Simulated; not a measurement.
Computed results, one entry a study.

```json
{"subject": "Angle-resolved view of WS2 on MoS2", "lattice_ang": [[3.159, 0.0, 0.0], [-1.5795, 2.7358, 0.0], [0.0, 0.0, 23.3615]], "atoms": [["S", 0.0, 0.0, 0.7089], ["W", 0.3333, 0.6667, 0.6414], ["S", 0.0, 0.0, 0.574], ["S", 0.0, 0.0, 0.4241], ["Mo", 0.6667, 0.3333, 0.3572], ["S", 0.0, 0.0, 0.2902]], "method": "DFT, PBE, plane-wave PAW, default files, scalar-relativistic", "program": "unnamed code", "settings_of_one_run": "cutoff 420 eV, 12×12×1 k-mesh, Fermi-Dirac occupations, smearing width 0.02 eV, photon energies (21.2, 100, 400, 1486.7, 9251.7) eV, gaussian fwhm 0.6 eV, lorentzian fwhm at zero 0.2 eV, sample temperature 300 K, light unpolarised, analyser angle 90 deg from the beam (unpolarised) or the polarisation (linear), emission gaussian fwhm 0.8 eV, emission angle 75 deg from the normal, DOS method Gaussian, spectral half width 0.15 eV, supercell matrix ([1, 1, 0], [-1, 0, 0], [0, 0, 1]), paw, dipole on", "cost": "4 runs, 35 s in all on 4 threads of Arm Neoverse V2, shared host (the runs of this entry)", "notes": "The program’s warnings: gradients without spin orbit and xc potential rough in thin density. Spin–orbit coupling is left out, which matters for the heavy atoms here. Semilocal Kohn–Sham gaps are too small.", "results": {"least_gap_of_the_main_run_on_its_meshes_and_path": "1.39 eV", "ionisation_potential_upper_and_lower_face": "5.55 and 5.57 eV", "strongest_listed_peak_within_13_ev_of_the_zero_at_1486p7_ev": "12.7 eV binding, mostly S 3s", "strongest_listed_peak_within_13_ev_of_the_zero_at_21p2_ev": "3.6 eV binding, mostly W 5d", "w_5d_centre_of_the_filled_part": "-3.91 eV (4.9 states an atom)"}}
```

[Logs are printed without paths, hosts, clocks, repeated set-up lines and the standing remarks that a program may print on its own settings, such as how far it seeks lower states.]

[Hosts, paths, dates, database ids (printed as entryN), source tags and the programs' standing remarks are cut or masked in the printed files.]

[Maps of the electrostatic potential energy from the program leave out the sawtooth potential of an applied field or a dipole correction, so their vacuum need not be flat; work functions include it.]
